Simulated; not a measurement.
# GaN (F-43m): O_N, q = 0

Aim: the structure, spin and electronic states of O_N in GaN (F-43m) with charge 0. The model is a cell of 54 host atoms with 1 N taken out and 1 O put in.

Method: plane-wave PAW DFT, r2SCAN; relaxation and single points of a defect supercell.

## 1. Set-up

The cell holds 54 atoms: 27 Ga, 26 N and 1 O. Its edges and angles: a = 9.542 Å, b = 9.542 Å, c = 9.542 Å, α = 60.0°, β = 60.0°, γ = 60.0°. It derives from GaN (space group F-43m). Nearest the centre at fractional (0.417, 0.417, 0.417): O28 at 0.00 Å, Ga29 at 1.95 Å, Ga45 at 1.95 Å, Ga33 at 1.95 Å, Ga27 at 1.95 Å, N46 at 3.18 Å, N34 at 3.18 Å, N16 at 3.18 Å.

Structure file:

```xyz
54
Lattice="0.0000 6.7473 6.7473 6.7473 0.0000 6.7473 6.7473 6.7473 0.0000" Properties=species:S:1:pos:R:3 pbc="T T T"
Ga    0.0000    0.0000    0.0000
N     1.1245    1.1245    1.1245
Ga    2.2491    2.2491    0.0000
N     3.3736    3.3736    1.1245
Ga    4.4982    4.4982    0.0000
N     5.6227    5.6227    1.1245
Ga    2.2491    0.0000    2.2491
N     3.3736    1.1245    3.3736
Ga    4.4982    2.2491    2.2491
N     5.6227    3.3736    3.3736
Ga    6.7473    4.4982    2.2491
N     7.8718    5.6227    3.3736
Ga    4.4982    0.0000    4.4982
N     5.6227    1.1245    5.6227
Ga    6.7473    2.2491    4.4982
N     7.8718    3.3736    5.6227
Ga    8.9964    4.4982    4.4982
N    10.1209    5.6227    5.6227
Ga    0.0000    2.2491    2.2491
N     1.1245    3.3736    3.3736
Ga    2.2491    4.4982    2.2491
N     3.3736    5.6227    3.3736
Ga    4.4982    6.7473    2.2491
N     5.6227    7.8718    3.3736
Ga    2.2491    2.2491    4.4982
N     3.3736    3.3736    5.6227
Ga    4.4982    4.4982    4.4982
O     5.6227    5.6227    5.6227
Ga    6.7473    6.7473    4.4982
N     7.8718    7.8718    5.6227
Ga    4.4982    2.2491    6.7473
N     5.6227    3.3736    7.8718
Ga    6.7473    4.4982    6.7473
N     7.8718    5.6227    7.8718
Ga    8.9964    6.7473    6.7473
N    10.1209    7.8718    7.8718
Ga    0.0000    4.4982    4.4982
N     1.1245    5.6227    5.6227
Ga    2.2491    6.7473    4.4982
N     3.3736    7.8718    5.6227
Ga    4.4982    8.9964    4.4982
N     5.6227   10.1209    5.6227
Ga    2.2491    4.4982    6.7473
N     3.3736    5.6227    7.8718
Ga    4.4982    6.7473    6.7473
N     5.6227    7.8718    7.8718
Ga    6.7473    8.9964    6.7473
N     7.8718   10.1209    7.8718
Ga    4.4982    4.4982    8.9964
N     5.6227    5.6227   10.1209
Ga    6.7473    6.7473    8.9964
N     7.8718    7.8718   10.1209
Ga    8.9964    8.9964    8.9964
N    10.1209   10.1209   10.1209
```

Known beforehand: the electronic dielectric constant, 6.00, and the static one, 10.56, computed on the host (DFPT, PBEsol, on the r2SCAN cell), and a cell off the functional's own equilibrium shifts the ionic part.

The cell's shortest repeat is 9.5 Å.

Spin is on, and the cell's moment is fixed at 1 μB.

## 2. Relaxation, r2SCAN

Each atom starts 0.05 Å or so off its site in a random direction: a symmetric start keeps its symmetry, and would miss off-centre moves and Jahn–Teller distortions. Forces are taken on a 2×2×2 shifted mesh. The electron count is odd, so at least one spin is unpaired; this run locks the moment at 1 μB.

Contents of q0_M1.relax/input.yaml:

```yaml
crystal:
  lattice:
    - [0.0, 2.24909694, 2.24909694]
    - [2.24909694, 0.0, 2.24909694]
    - [2.24909694, 2.24909694, 0.0]
  atoms:
    - { symbol: Ga, position: [0.0, 0.0, 0.0] }
    - { symbol: "N", position: [0.25, 0.25, 0.25] }
  supercell: [3, 3, 3]
  defects: [{ substitution: { at: 27, symbol: O } }]
basis:
  ecutwfc: 500
  xc_grid: 2
hamiltonian:
  xc: r2scan
  pseudopotentials: { kind: paw, paw: { folder: soft_1 } }
kpoints:
  mp_grid: { grid: [2, 2, 2], shift: [0.5, 0.5, 0.5] }
magnetization:
  spin_polarized: true
  initial_magnetization: 1
  spin_locking: { lock_magnetization: hard }
scf:
  occupations: { method: fixed }
  max_iter: 80
output:
  forces: true
  charged_corrections: { epsilon: 6.0, static_epsilon: 10.56 }
relax:
  f_tol: 0.02
  max_steps: 80
  random_displacement: { amplitude: 0.05, seed: 313 }
checkpoint:
  write: "../q0_M1.relax.run"
  compress: false
  write_wavefunctions: true
  write_every: 100000
```

Command:

```sh
$ dft run input.yaml --threads 4 --pin off --max-ram 15073MiB --backend cpu --events-out ev --progress --plain --runs-dir out
```

Numbers of over 12 decimals in the logs are rounded to 6 here.

The log of the run:

```text
[... repeated set-up lines and file paths are left out, and long positions are rounded to six places ...]
Warning: This run holds its total moment fixed (magnetization.spin_locking.lock_magnetization: hard) and mixes its density by anderson or broyden (scf.mixing.algorithm, typed or taken by auto). [...]
Engine: dft, x86_64-unknown-linux-gnu
Pseudopotentials: kind: paw
Pseudopotential: Ga, paw, valence charge 13, recommended cutoff 500 eV (meta_gga), soft_1/Ga.paw
Pseudopotential: N, paw, valence charge 5, recommended cutoff 500 eV (meta_gga), soft_1/N.paw
Pseudopotential: O, paw, valence charge 6, recommended cutoff 500 eV (meta_gga), soft_1/O.paw
Functional definition: r2SCAN
  parameter k0 = 0.174
  parameter k1 = 0.065
  parameter a1 = 4.9479
  exchange = r2scan_x(k0 = k0, k1 = k1, a1 = a1)
  correlation = r2scan_c
Crystal: 54 atoms, lattice volume = 614.353 Å³
Basis set: ecut = 500 eV, 15593 PW (Γ), exchange–correlation on 144×144×144 points (8 copies of the dense FFT grid, shifted against one another)
Bands: 298, of which v1, the nominal top of the filled ones, is band 244 counted from 1 (243 counted from 0)
Symmetry: 1 space group operations
k-points: 4 of 8 (time reversal used)
Non-local potential: Ga, projectors of the file, l = 0: 2, l = 1: 2, l = 2: 3, l = 3: 1
Non-local potential: N, projectors of the file, l = 0: 2, l = 1: 2, l = 2: 1
Non-local potential: O, projectors of the file, l = 0: 2, l = 1: 2, l = 2: 1
PAW form: soft (Blöchl's): semilocal exchange-correlation on the pseudo side does not see the compensation charge
PAW frozen core: Ga, regenerated for the run's functional (the file was generated under x = pbe(κ = 0.804, μ = 0.219515), c = pbe(β = 0.066725))
PAW frozen core: N, regenerated for the run's functional (the file was generated under x = pbe(κ = 0.804, μ = 0.219515), c = pbe(β = 0.066725))
PAW frozen core: O, regenerated for the run's functional (the file was generated under x = pbe(κ = 0.804, μ = 0.219515), c = pbe(β = 0.066725))
PAW one-centre angular grid: Ga, 590 points (default); XC on 160 Gauss nodes
PAW one-centre angular grid: N, 302 points (default); XC on 160 Gauss nodes
PAW one-centre angular grid: O, 302 points (default); XC on 160 Gauss nodes
Initial density: superposition of atomic densities (chi_scale 0.1, normalization cell, long waves kept (reshape's long-wave potential 0.17 eV rms))
Starting moments: Σ|m| = 1 μB on 54 of 54 sites
Initial wavefunctions: pseudopotential atomic-orbital guess
Functional: x = r2scan, c = r2scan; τ floored in thin density (d = 2e-4 eV/Å³)
SCF iter   1: F=—  HF=-112957.947599 eV  |F-HF|=—  |Δ(HF+E_count)|=         —  Δρ=6.05e-2 (↑5.82e-2 ↓6.05e-2)  dr2=7.73e1  dr2_τ=1.97e0  dr2_m=2.57e-2  M=1.000 μB ∫|m|=1.038 μB  β_m=1.20  ethr=3.10e-3  ⟨swp⟩=4.2  Hψ=6344  notcnv=0  defer=386
preconditioner: auto → Resta (q_TF=auto, 2.625 Å⁻¹)  ε∞=4.4  [insulator: Δε(μ)=0.587 eV  Ē_g=17.920 eV  n_scr=168 (ndim 8)  ℏωp=33.1 eV  f_vac=0.000  ε∞_Penn≈4.4]
spin=Collinear: Resta preconditioning applied to the charge; magnetization (m = ρ↑ − ρ↓) channel mixes plain (no charge-response kernel on spin).
SCF iter   2: F=—  HF=-112944.985586 eV  |F-HF|=—  |Δ(HF+E_count)|=    1.30e1  Δρ=3.72e-2 (↑3.72e-2 ↓3.67e-2)  dr2=2.64e1  dr2_τ=1.13e-1  dr2_m=1.83e-3  M=1.000 μB ∫|m|=1.075 μB  β_m=1.20  ethr=3.10e-3  ⟨swp⟩=2.0  Hψ=4522  notcnv=0  defer=404  κ⁻¹=1.0e0(r=1)
SCF iter   3: F=—  HF=-112942.438994 eV  |F-HF|=—  |Δ(HF+E_count)|=    2.55e0  Δρ=1.77e-2 (↑1.74e-2 ↓1.77e-2)  dr2=4.28e0  dr2_τ=2.49e-2  dr2_m=1.80e-3  M=1.000 μB ∫|m|=1.109 μB  β_m=1.20  ethr=3.10e-3  ⟨swp⟩=3.0  Hψ=3967  notcnv=0  defer=415  κ⁻¹=7.2e-2(r=2)
SCF iter   4: F=—  HF=-112942.350631 eV  |F-HF|=—  |Δ(HF+E_count)|=   8.84e-2  Δρ=9.74e-3 (↑9.74e-3 ↓9.50e-3)  dr2=1.29e0  dr2_τ=1.16e-2  dr2_m=3.60e-4  M=1.000 μB ∫|m|=1.109 μB  β_m=1.20  ethr=8.80e-4  ⟨swp⟩=2.0  Hψ=3602  notcnv=0  defer=417  κ⁻¹=1.1e-2(r=3)
SCF iter   5: F=—  HF=-112942.265675 eV  |F-HF|=—  |Δ(HF+E_count)|=   8.50e-2  Δρ=2.58e-3 (↑2.58e-3 ↓2.37e-3)  dr2=1.01e-1  dr2_τ=8.64e-4  dr2_m=4.29e-4  M=1.000 μB ∫|m|=1.095 μB  β_m=1.20  ethr=2.64e-4  ⟨swp⟩=2.0  Hψ=3956  notcnv=0  defer=418  κ⁻¹=5.5e-4(r=4)
SCF iter   6: F=—  HF=-112942.298621 eV  |F-HF|=—  |Δ(HF+E_count)|=   3.29e-2  Δρ=1.77e-3 (↑1.41e-3 ↓1.77e-3)  dr2=2.77e-2  dr2_τ=1.84e-4  dr2_m=3.40e-4  M=1.000 μB ∫|m|=1.105 μB  β_m=1.20  ethr=2.07e-5  ⟨swp⟩=2.6  Hψ=3961  notcnv=0  defer=420  κ⁻¹=2.1e-4(r=5)
SCF iter   7: F=—  HF=-112942.312250 eV  |F-HF|=—  |Δ(HF+E_count)|=   1.36e-2  Δρ=1.10e-3 (↑1.10e-3 ↓1.00e-3)  dr2=1.25e-2  dr2_τ=7.02e-5  dr2_m=2.35e-5  M=1.000 μB ∫|m|=1.101 μB  β_m=1.20  ethr=5.69e-6  ⟨swp⟩=2.0  Hψ=2009  notcnv=0  defer=420  κ⁻¹=7.5e-5(r=6)
SCF iter   8: F=—  HF=-112942.318386 eV  |F-HF|=—  |Δ(HF+E_count)|=   6.14e-3  Δρ=1.86e-4 (↑1.86e-4 ↓1.61e-4)  dr2=6.05e-4  dr2_τ=9.93e-6  dr2_m=1.83e-5  M=1.000 μB ∫|m|=1.099 μB  β_m=1.20  ethr=2.57e-6  ⟨swp⟩=2.1  Hψ=3951  notcnv=0  defer=420  κ⁻¹=8.5e-6(r=7)
SCF iter   9: F=—  HF=-112942.318438 eV  |F-HF|=—  |Δ(HF+E_count)|=   5.26e-5  Δρ=1.10e-4 (↑1.07e-4 ↓1.10e-4)  dr2=1.73e-4  dr2_τ=1.32e-6  dr2_m=7.56e-7  M=1.000 μB ∫|m|=1.100 μB  β_m=1.20  ethr=1.24e-7  ⟨swp⟩=2.0  Hψ=4332  notcnv=0  defer=407  κ⁻¹=1.6e-6(r=8)
SCF iter  10: F=—  HF=-112942.318728 eV  |F-HF|=—  |Δ(HF+E_count)|=   2.89e-4  Δρ=5.03e-5 (↑5.03e-5 ↓4.51e-5)  dr2=2.39e-5  dr2_τ=2.88e-7  dr2_m=4.44e-7  M=1.000 μB ∫|m|=1.100 μB  β_m=1.20  ethr=3.55e-8  ⟨swp⟩=2.0  Hψ=3938  notcnv=0  defer=411  κ⁻¹=1.4e-6(r=8)
SCF iter  11: F=—  HF=-112942.318803 eV  |F-HF|=—  |Δ(HF+E_count)|=   7.52e-5  Δρ=2.71e-5 (↑2.52e-5 ↓2.71e-5)  dr2=6.07e-6  dr2_τ=5.98e-8  dr2_m=2.19e-8  M=1.000 μB ∫|m|=1.100 μB  β_m=1.20  ethr=2.05e-9  ⟨swp⟩=4.0  Hψ=6806  notcnv=0  κ⁻¹=8.9e-7(r=8)
SCF iter  12: F=-112942.318819 eV  HF=-112942.318814 eV  |F-HF|=4.43e-6  |Δ(HF+E_count)|=   1.16e-5  Δρ=1.68e-5 (↑1.68e-5 ↓1.56e-5)  dr2=2.65e-6  dr2_τ=2.42e-8  dr2_m=9.75e-9  M=1.000 μB ∫|m|=1.100 μB  ethr=1.25e-9  ⟨swp⟩=3.0  Hψ=5832  notcnv=0
SCF 1 converged in 12 iterations: F = -112942.318819 eV  dr2 = 2.65e-6
  greatest PAW one-centre occupation: 0.995 electrons in one spin orbital (limit 2), on the Ga atom at site 32 (counted from 0), in its partial waves of l = 2
relax step   1: F+E_penalty+E_count = -112942.31881880 eV  Δ(F+E_penalty+E_count) = +0.000e0 eV  max|allowed force component| = 1.952e0 eV/Å  Δτ_max = 0.0000 Å  (12 SCF iters, dr2 threshold 1.00e-5 eV, accepted)
[... the SCF cycles and remarks between the steps are left out from here to the last step ...]
relax step   2: F+E_penalty+E_count = -112943.37418751 eV  Δ(F+E_penalty+E_count) = -1.055e0 eV  max|allowed force component| = 1.036e0 eV/Å  Δτ_max = 0.0597 Å  (8 SCF iters, dr2 threshold 1.00e-4 eV, accepted)
relax step   3: F+E_penalty+E_count = -112943.72376197 eV  Δ(F+E_penalty+E_count) = -3.496e-1 eV  max|allowed force component| = 3.334e-2 eV/Å  Δτ_max = 0.0491 Å  (8 SCF iters, dr2 threshold 6.71e-5 eV, accepted)
relax step   4: F+E_penalty+E_count = -112943.72376479 eV  Δ(F+E_penalty+E_count) = -2.818e-6 eV  max|allowed force component| = 3.242e-2 eV/Å  Δτ_max = 0.0000 Å  (5 SCF iters, accepted)
SCF iter   1: F=—  HF=-112943.723928 eV  |F-HF|=—  |Δ(HF+E_count)|=         —  Δρ=2.22e-4 (↑2.05e-4 ↓2.22e-4)  dr2=3.97e-4  dr2_τ=2.98e-4  dr2_m=1.95e-6  M=1.000 μB ∫|m|=1.091 μB  β_m=1.20  ethr=1.15e-6  ⟨swp⟩=4.0  Hψ=5482  notcnv=0  defer=420
SCF iter   2: F=—  HF=-112943.724292 eV  |F-HF|=—  |Δ(HF+E_count)|=   3.64e-4  Δρ=1.53e-4 (↑1.53e-4 ↓1.50e-4)  dr2=1.87e-4  dr2_τ=5.11e-7  dr2_m=7.36e-8  M=1.000 μB ∫|m|=1.091 μB  β_m=1.20  ethr=8.15e-8  ⟨swp⟩=2.0  Hψ=4500  notcnv=0  defer=401  κ⁻¹=1.0e0(r=1)
SCF iter   3: F=—  HF=-112943.724278 eV  |F-HF|=—  |Δ(HF+E_count)|=   1.44e-5  Δρ=8.09e-5 (↑7.78e-5 ↓8.09e-5)  dr2=5.53e-5  dr2_τ=2.50e-7  dr2_m=3.19e-8  M=1.000 μB ∫|m|=1.091 μB  β_m=1.20  ethr=3.85e-8  ⟨swp⟩=2.5  Hψ=3733  notcnv=0  defer=394  κ⁻¹=1.1e-1(r=2)
SCF iter   4: F=—  HF=-112943.724241 eV  |F-HF|=—  |Δ(HF+E_count)|=   3.73e-5  Δρ=1.50e-5 (↑1.48e-5 ↓1.50e-5)  dr2=5.47e-6  dr2_τ=2.89e-8  dr2_m=1.18e-8  M=1.000 μB ∫|m|=1.091 μB  β_m=1.20  ethr=1.14e-8  ⟨swp⟩=2.0  Hψ=3711  notcnv=0  defer=394  κ⁻¹=3.3e-3(r=3)
SCF iter   5: F=—  HF=-112943.724243 eV  |F-HF|=—  |Δ(HF+E_count)|=   2.20e-6  Δρ=9.83e-6 (↑9.83e-6 ↓8.80e-6)  dr2=2.07e-6  dr2_τ=7.20e-9  dr2_m=9.56e-9  M=1.000 μB ∫|m|=1.091 μB  β_m=1.20  ethr=1.12e-9  ⟨swp⟩=2.0  Hψ=2314  notcnv=0  defer=394  κ⁻¹=1.3e-3(r=4)
SCF iter   6: F=—  HF=-112943.724243 eV  |F-HF|=—  |Δ(HF+E_count)|=   5.31e-7  Δρ=5.00e-6 (↑4.37e-6 ↓5.00e-6)  dr2=5.04e-7  dr2_τ=2.34e-9  dr2_m=4.55e-9  M=1.000 μB ∫|m|=1.091 μB  β_m=1.20  ethr=4.25e-10  ⟨swp⟩=2.0  Hψ=2624  notcnv=0  defer=394  κ⁻¹=4.7e-4(r=5)
SCF iter   7: F=—  HF=-112943.724243 eV  |F-HF|=—  |Δ(HF+E_count)|=   6.42e-8  Δρ=1.34e-6 (↑1.18e-6 ↓1.34e-6)  dr2=2.76e-8  dr2_τ=2.20e-10  dr2_m=1.61e-9  M=1.000 μB ∫|m|=1.091 μB  β_m=1.20  ethr=2.05e-11  ⟨swp⟩=1.6  Hψ=6354  notcnv=0  κ⁻¹=1.2e-4(r=6)
SCF iter   8: F=-112943.724243 eV  HF=-112943.724243 eV  |F-HF|=4.32e-8  |Δ(HF+E_count)|=   2.94e-8  Δρ=9.06e-7 (↑9.06e-7 ↓8.59e-7)  dr2=1.08e-8  dr2_τ=7.50e-11  dr2_m=3.53e-11  M=1.000 μB ∫|m|=1.091 μB  ethr=5.68e-12  ⟨swp⟩=2.5  Hψ=4405  notcnv=0
SCF 5 converged in 8 iterations: F = -112943.724243 eV  dr2 = 1.08e-8
relax step   5: F+E_penalty+E_count = -112943.72424344 eV  Δ(F+E_penalty+E_count) = -4.786e-4 eV  max|allowed force component| = 2.980e-3 eV/Å  Δτ_max = 0.0028 Å  (8 SCF iters, accepted)
NSCF: frozen V_eff on 4 k-points
the band table was solved once a step of the walk had ended and its energy, with any forces and stress, was formed, with the checks that follow a solve (9279 applications of the Hamiltonian). They found nothing against the state; [...]
iter 1 solved again at ethr=2.23e-12 eV; its pass at ethr=3.10e-3 eV (dr2=1.09e-8 eV) is discarded
SCF iter   1: F=—  HF=-112943.724243 eV  |F-HF|=—  |Δ(HF+E_count)|=         —  Δρ=9.07e-7 (↑9.07e-7 ↓8.59e-7)  dr2=1.09e-8  dr2_τ=7.51e-11  dr2_m=3.49e-11  M=1.000 μB ∫|m|=1.091 μB  β_m=1.20  ethr=2.23e-12  ⟨swp⟩=2.5  Hψ=8295  notcnv=0
SCF iter   2: F=-112943.724243 eV  HF=-112943.724243 eV  |F-HF|=2.33e-8  |Δ(HF+E_count)|=   2.31e-8  Δρ=7.13e-7 (↑7.04e-7 ↓7.13e-7)  dr2=7.07e-9  dr2_τ=4.26e-11  dr2_m=2.12e-12  M=1.000 μB ∫|m|=1.091 μB  ethr=2.23e-12  ⟨swp⟩=2.0  Hψ=4364  notcnv=0
SCF 6 converged in 2 iterations: F = -112943.724243 eV  dr2 = 7.07e-9
NSCF: frozen V_eff on 4 k-points
the band table was solved once a step of the walk had ended and its energy, with any forces and stress, was formed, with the checks that follow a solve (7153 applications of the Hamiltonian). They found nothing against the state; [...]
SCF converged after 2 iterations
Stability not checked: this state was not tested for a lower state beside it, because the mixer in use, unlike msr1, does not test its closes by its own steps (another_mixer; see scf.mixing.algorithm and scf.lower_state_search)
Magnetization: 1.0000 μB (244.0000 up, 243.0000 down)
Absolute magnetization: 1.0541 μB (∫|ρ↑−ρ↓|, with the PAW one-centre terms)
Spin contamination: 0.0005 ħ² per cell (⟨S²⟩ above its minimum at these occupations)
Per-site moments (μB) at R_I (Å): [(0.00121503, 0.802724), (0.011698, 0.803031), (0.00327886, 0.802912), [... 51 left out ...]
Free energy (F): -112943.724243 eV
Harris-Foulkes:  -112943.724243 eV  (|F-HF|=2.33e-8)
Internal energy: -112943.724243 eV  (E = F + TS)
E sigma→0 (E₀):  -112943.724243 eV
Fermi energy:    12.538304 (↑ 12.964230, ↓ 9.350416) eV
--- Per-component energies (eV) ---
  E_band       = -422.647450
  E_kinetic    = 6538.115161
  E_local      = -38270.036083  (includes V_loc(G=0)·N_el)
  E_nonlocal   = -1416.337989
  E_hartree    = 24271.622724
  E_xc         = -3142.321247
  E_vxc        = -3803.013971  (∫ρ·V_xc dr)
  E_paw        = -57848.774100  (= ΣΔE_a)
  E_vpaw       = -12222.912885  (= ΣTr[D̂ρ^β])
  E_aug_tail   = 0.000696  (compensation charges beyond the density's cutoff)
  E_vtau       = 208.292463  (kinetic-family band-sum trace: ∫τ·v_τ [+ j·A + Jᵃ·Aᵃ] dr)
  E_ewald      = -43057.560016
  E_core_change = -18.433390  (= ΣΔE_core)
  E_smearing   = -0.000000  (= −TS)
  E_closure    = 0.000000  (closes the sum)
  Σ components = -112943.724243   (vs F -112943.724243, Δ=0.00e0)
--- Forces (eV/Å), atoms counted from 1 ---
  atom   1  Ga     0.00011803     0.00049710     0.00058796
  atom   2  N     -0.00048915     0.00002665    -0.00078337
  [... 9 atoms left out ...]
  atom  12  N     -0.00011341    -0.00129959     0.00040136
  [... 3 atoms left out ...]
  atom  16  N     -0.00091349     0.00141914    -0.00184741
  [... 10 atoms left out ...]
  atom  27  Ga    -0.00084058    -0.00228075    -0.00203516
  atom  28  O     -0.00087171    -0.00255992    -0.00198300
  atom  29  Ga     0.00143623     0.00079524    -0.00071242
  atom  30  N      0.00058121     0.00015719     0.00068333
  [... 2 atoms left out ...]
  atom  33  Ga     0.00156785    -0.00174922    -0.00076149
  atom  34  N     -0.00105820     0.00011993    -0.00078554
  [... 10 atoms left out ...]
  atom  45  Ga    -0.00048987     0.00052323    -0.00081197
  atom  46  N     -0.00011338    -0.00074782    -0.00008448
  [... 8 atoms left out ...]
  max |Σ_I F_I| component: 4.19e-3 eV/Å
--- Band table (eV; the first three rows and the last of 8) ---
  k-point 0 ↑: bands = ["-10.8081", "-7.2351", "-6.7868", "-6.6179", [... 290 left out ...] "18.7842", "18.9359", "20.0170", "20.0171"]
  k-point 1 ↑: bands = ["-10.8078", "-7.0585", "-6.9061", "-6.7605", [... 290 left out ...] "18.4490", "19.1041", "19.2734", "19.5972"]
  [... further k-points left out ...]
--- Relaxed structure (5 steps of the walk, 5 accepted, 0 SCFs on fresh bases) ---
  F+E_penalty+E_count = -112943.72424344 eV   max|allowed force component| = 2.980e-3 eV/Å
  atoms:
    - { symbol: Ga, position: [-1.3750576018806362e-5, 5.1087223365802045e-5, -0.000723] }
    - { symbol: N, position: [0.083435, 0.083507, 0.082726] }
    [... 9 atoms left out ...]
    - { symbol: N, position: [0.083288, 0.417106, 0.748842] }
    [... 3 atoms left out ...]
    - { symbol: N, position: [0.083309, 0.749630, 0.416319] }
    [... 10 atoms left out ...]
    - { symbol: Ga, position: [0.330724, 0.330745, 0.330003] }
    - { symbol: O, position: [0.416906, 0.416904, 0.416150] }
    - { symbol: Ga, position: [0.330688, 0.330726, 0.674313] }
    - { symbol: N, position: [0.417147, 0.417191, 0.748762] }
    [... 2 atoms left out ...]
    - { symbol: Ga, position: [0.330724, 0.675073, 0.329965] }
    - { symbol: N, position: [0.417155, 0.749535, 0.416443] }
    [... 10 atoms left out ...]
    - { symbol: Ga, position: [0.675060, 0.330753, 0.329957] }
    - { symbol: N, position: [0.749481, 0.417205, 0.416452] }
    [... 8 atoms left out ...]
```

Run time: 7.3 min. Hardware: 4 threads of Intel Xeon Platinum 8375C at 2.90GHz (Ice Lake), shared host; peak memory 6.2 GiB; 27 min of CPU time.

The steps of the relaxation:

| step | energy less that of the first step (eV) | largest force component (eV/Å) |
| --- | --- | --- |
| 1 | 0.0000 | 1.9516 |
| 2 | -1.0554 | 1.0364 |
| 3 | -1.4049 | 0.0333 |
| 4 | -1.4049 | 0.0324 |
| 5 | -1.4054 | 0.0030 |

The atoms that moved most (Å, from the sites as typed, ahead of the random displacement, the mean shift of all atoms taken out):

| atom | dx | dy | dz | length |
| --- | --- | --- | --- | --- |
| Ga45 | -0.037 | 0.038 | 0.038 | 0.065 |
| Ga29 | 0.037 | 0.037 | -0.037 | 0.064 |
| Ga33 | 0.037 | -0.037 | 0.038 | 0.064 |
| Ga27 | -0.037 | -0.036 | -0.037 | 0.063 |
| Ga47 | -0.001 | 0.007 | -0.001 | 0.007 |
| Ga51 | -0.001 | -0.001 | 0.007 | 0.007 |
| Ga35 | 0.007 | -0.001 | -0.001 | 0.007 |
| Ga31 | 0.001 | -0.007 | -0.002 | 0.007 |

The largest force component ends at 0.0030 eV/Å, within the tolerance of 0.02 eV/Å. The energy fell by 1.41 eV, counted from the randomly displaced start.

Neighbours of O28 at the end:

| atom | distance (Å) |
| --- | --- |
| Ga45 | 2.011 |
| Ga29 | 2.011 |
| Ga33 | 2.011 |
| Ga27 | 2.014 |
| N46 | 3.176 |
| N30 | 3.176 |
| N34 | 3.177 |
| N40 | 3.179 |
| N44 | 3.179 |
| N32 | 3.179 |
| N24 | 3.179 |
| N12 | 3.179 |
| N16 | 3.179 |
| N22 | 3.181 |
| N26 | 3.181 |
| N10 | 3.181 |

(Part 1 of 2 ends here.)

[Logs are printed without paths, hosts, clocks, repeated set-up lines and the standing remarks that a program may print on its own settings, such as how far it seeks lower states.]

[Hosts, paths, dates, database ids (printed as entryN), source tags and the programs' standing remarks are cut or masked in the printed files.]

[A defect's name tells the site on which it was built; relaxed atoms can leave that site.]

[For some hosts the program warned that the k-mesh of the response run may be too coarse for force constants and the static dielectric constant; such warnings are not shown here.]
